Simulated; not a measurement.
# Relaxation energies, vertical level and residence time of an excess hole in a model 44SiO₂–56MgO glass

## Problem

Ionising radiation leaves holes in a silicate glass. Whether they move on or stay to charge and colour it depends on how strongly the network relaxes around them. Take one periodic cell of glassy 44SiO₂–56MgO, Mg₁₉Si₁₅O₄₉, made by simulation. One electron is removed, a uniform background keeps the cell neutral on average, and the atoms relax from the neutral structure R₀ to the structure R_q. All energies below are computed with the PBE functional at the zone centre.

| quantity | symbol | value | unit | origin |
| --- | --- | --- | --- | --- |
| energy of the neutral cell on its own structure R₀, less −73995 eV | E_0(R_0) | −0.28799 | eV | computed [1] |
| energy of the charged cell on R₀ (first step of its relaxation), same zero | E_q(R_0) | −4.48203 | eV | computed [1] |
| energy of the charged cell on its relaxed structure R_q | E_q(R_q) | −4.65841 | eV | computed [1] |
| energy of the neutral cell on R_q | E_0(R_q) | 0.84301 | eV | computed [1] |
| highest filled level of the neutral cell on R₀, on the runs' scale (zero at the mean electrostatic potential) | ε_0(R_0) | 4.4088 | eV | computed [1] |
| highest filled level of the neutral cell on R_q | ε_0(R_q) | 6.4678 | eV | computed [1] |
| the same level in the charged cell on R_q (now empty in one spin) | ε_q(R_q) | 4.6251 | eV | computed [1] |
| distance from the highest filled to the lowest empty level of the neutral cell on R₀, zone centre (either may be an isolated state) | E_g | 3.54 | eV | computed [1] |
| temperature | T | 300 | K | chosen condition |
| attempt frequency | ν | 1.00×10¹³ | 1/s | assumed, of the order of a lattice vibration |
| unscreened image energy of a unit point charge in this cell, αe²/(8πε₀V^(1/3)) | u | 2.02 | eV | from the cell, by an Ewald sum |

[1] Computed: unnamed code, Kohn-Sham DFT, PBE, PAW, plane waves; PAW set soft_1.

Constants: k_B = 8.6173×10⁻⁵ eV/K.

(a) Find the relaxation energy of the charged cell and the strain energy left in the neutral network. Would equal parabolas describe them?

(b) How far does the vertical level of the hole move between the two structures?

(c) Does the midpoint of two eigenvalues reproduce the vertical energy of the trapped state?

(d) How long would the hole stay at 300 K?

## Solution

### Two energy surfaces and the site of the hole

Each charge state has its own energy surface, and each structure is the minimum of one of them. The energies released by relaxing on the two surfaces are

λ_q = E_q(R₀) − E_q(R_q)

λ₀ = E₀(R_q) − E₀(R₀)

Suppose both surfaces are parabolas along the line joining the minima, a distance Q apart, with force constants K_q and K₀. Then

λ_q = ½K_q Q², λ₀ = ½K₀ Q²

and equal force constants would make the two energies equal. The numbers are

λ_q = −4.48203 eV − (−4.65841 eV) = 0.176 eV

λ₀ = 0.84301 eV − (−0.28799 eV) = 1.13 eV

The spin moments show where the hole has settled.

Atoms with the largest spin moments in the charged, relaxed cell (moments in spheres about the atoms) (computed: unnamed code, Kohn-Sham DFT, PBE, PAW, plane waves; PAW set soft_1):

| atom | moment (μB) | share of the summed magnitudes |
| --- | --- | --- |
| O | 0.37 | 0.46 |
| O | 0.28 | 0.36 |
| O | 0.040 | 0.050 |

Two oxygen atoms carry most of the moment. This fits the usual picture of silicates, in which the highest filled states are oxygen lone pairs.

### The move of the vertical level

At fixed atoms the vertical level is the energy with the electron less the energy without it:

V(R) = E₀(R) − E_q(R)

Subtracting its values on the two structures and regrouping gives an identity, with no assumption about the shape of the surfaces:

V(R_q) − V(R₀) = [E₀(R_q) − E₀(R₀)] + [E_q(R₀) − E_q(R_q)] = λ₀ + λ_q

The sum is

λ_q + λ₀ = 0.176 eV + 1.13 eV = 1.31 eV

and the separate levels are

V(R₀) = −0.28799 eV − (−4.48203 eV) = 4.1940 eV

V(R_q) = 0.84301 eV − (−4.65841 eV) = 5.5014 eV

Their difference agrees with the sum, as it must. The level rises by more than a third of the computed gap of 3.54 eV.

The filled eigenvalue of the neutral cell moves further:

Δε = 6.4678 eV − 4.4088 eV = 2.06 eV

### From eigenvalues to a vertical energy

Let fᵢ be the occupations of the Kohn–Sham orbitals ψᵢ, t the kinetic-energy operator, and F[n] all energy terms that depend on the density n:

E = Σᵢ fᵢ⟨ψᵢ|t|ψᵢ⟩ + F[n], n = Σᵢ fᵢ|ψᵢ|²

Now vary the occupation f of the hole's level in one spin. The explicit change is ⟨ψ|t + δF/δn|ψ⟩ = ε. The response of the orbitals adds Σᵢ fᵢεᵢ d⟨ψᵢ|ψᵢ⟩/df, which vanishes because they stay normalised. This is Janak's theorem:

∂E/∂f = ε(f)

Integrating from the charged cell (f = 0) to the neutral one (f = 1) gives

V(R) = ∫₀¹ ε(f) df

The approximation enters here: ε is taken as linear in f, with slope U = ε(1) − ε(0). Then

V_SJ = ∫₀¹ [ε(0) + Uf] df = ε(0) + U/2 = ½[ε(0) + ε(1)]

On R_q this gives

V_SJ = (6.4678 eV + 4.6251 eV)/2 = 5.5465 eV

U = 6.4678 eV − 4.6251 eV = 1.84 eV

The slope U is the curvature of the total energy. It is positive because the self-interaction of the localised state outweighs the interaction with periodic images and background.

On R₀ the filled eigenvalue lies much closer to the vertical level:

δ(R₀) = 4.4088 eV − 4.1940 eV = 0.21 eV

### Thermal release

Release is taken to return the hole to the frontier level of the unrelaxed network. The energy then rises from E_q(R_q) to E_q(R₀), which costs λ_q; the larger shift of the vertical level is not the thermal depth. With attempts at frequency ν, each succeeding with probability exp(−λ_q/k_BT),

τ = ν⁻¹ exp(λ_q/k_BT)

τ = exp[0.176 eV / (8.6173×10⁻⁵ eV/K × 300 K)] / (1.00×10¹³ s⁻¹) = 9.1×10⁻¹¹ s

| quantity | estimate | reference | unit | estimate less reference |
| --- | --- | --- | --- | --- |
| vertical level on R_q: midpoint of two eigenvalues against the difference of total energies | 5.5465 | 5.5014 (a) | eV | +0.045 |
| the neutral cell's eigenvalue alone against the same difference | 6.4678 | 5.5014 (a) | eV | +0.966 |
| relaxation energy of the charged cell against the strain energy of the neutral one (equal for equal parabolas) | 0.176 | 1.13 (a) | eV | −0.954 (factor 0.16) |

(a) Full calculation, as in [1].

### What the midpoint test shows

The midpoint is 0.045 eV above the difference of total energies from the same level of theory, so it does give the vertical energy to a few hundredths of an eV. The neutral eigenvalue alone is 0.966 eV too high, mostly the U/2 that the midpoint removes. The test concerns the linearity of ε, not the accuracy of PBE.

A small bend in ε(f) would explain the remainder. If ε(f) = ε(0) + bf + ½cf², the mean of the end values exceeds the integral by c/4 − c/6 = c/12. The miss then needs c of roughly 0.5 eV, modest beside U. That this bend is the cause is argued, not shown.

### Why the relaxation energies differ

Equal parabolas fail badly: λ_q is only 0.16 of λ₀. Different force constants could cause this. So could a hole that is more extended on R₀, with an energy below the trapped state's own parabola. The full calculation shows that the hole is indeed more extended on R₀: its spin moment is spread there over many oxygen atoms, with no more than about 0.1 μB on any of them, and it contracts onto two during relaxation. The eigenvalues agree, since the filled one exceeds the vertical level by 0.21 eV on R₀ and by 0.966 eV on R_q. The four total energies do not tell how much of the inequality is left to different force constants.

### How far the numbers can be trusted

No correction for periodic images has been applied. With electronic and static dielectric constants ε∞ and ε_s, λ₀ lacks u(1/ε∞ − 1/ε_s), where u = 2.02 eV. If the hole is already localised on R₀, λ_q lacks the same term; if it is spread over the cell there, λ_q is too large by about u/ε_s. Neither limit removes the inequality: the first leaves the difference unchanged and the second widens it.

The dielectric constants of this model were not computed. Rough values for an oxide, ε∞ near 3 and ε_s near 8, make the missing term about 0.4 eV and the possible excess about 0.3 eV. The second exceeds λ_q itself, so within PBE the correction could remove the trapping altogether. On R₀ the hole covers many oxygen atoms, but not the whole cell evenly. It lies between the limits, which leaves the sign open.

PBE spreads excess carriers too widely and so understates both relaxation energies. At 300 K, each 0.06 eV added to λ_q lengthens τ about tenfold. A barrier above λ_q, or a mobility edge beyond this small cell's frontier level, would lengthen it too. The answer to (d) is therefore about 10⁻¹⁰ s for the uncorrected model, but the residence time in the glass remains undetermined by many powers of ten. Another sample of the disordered network would also offer other traps.

### A neighbouring quantity

Janak's theorem also gives meaning to the eigenvalue of the half-filled level, computed with the atoms held at R_q. If ε is linear, it equals the midpoint; if the bend above causes the miss, it lies slightly below. This would test whether the remaining difference comes from the occupation dependence of ε or from a mismatch between the energy zeros of eigenvalues and total energies.

Measured cost of this study's runs, whether or not they are used above (Mg19Si15O49, 83 atoms, k-mesh 1×1×1, cutoff 420 eV), all on 4 threads of Intel Xeon Platinum 8488C (Sapphire Rapids), shared host:

| run | level | charge | runs | wall time |
| --- | --- | --- | --- | --- |
| relaxation of atoms | PBE | 0 | 1 | 38 s |
| SCF and DOS | PBE | 0 | 2 | 11 to 16 s each |
| relaxation of atoms | PBE, spin-polarised | -1 | 1 | 36 s |
| SCF and DOS | PBE, spin-polarised | +1 | 2 | 33 to 37 s each |
| relaxation of atoms | PBE, spin-polarised | +1 | 1 | 4.1 min |
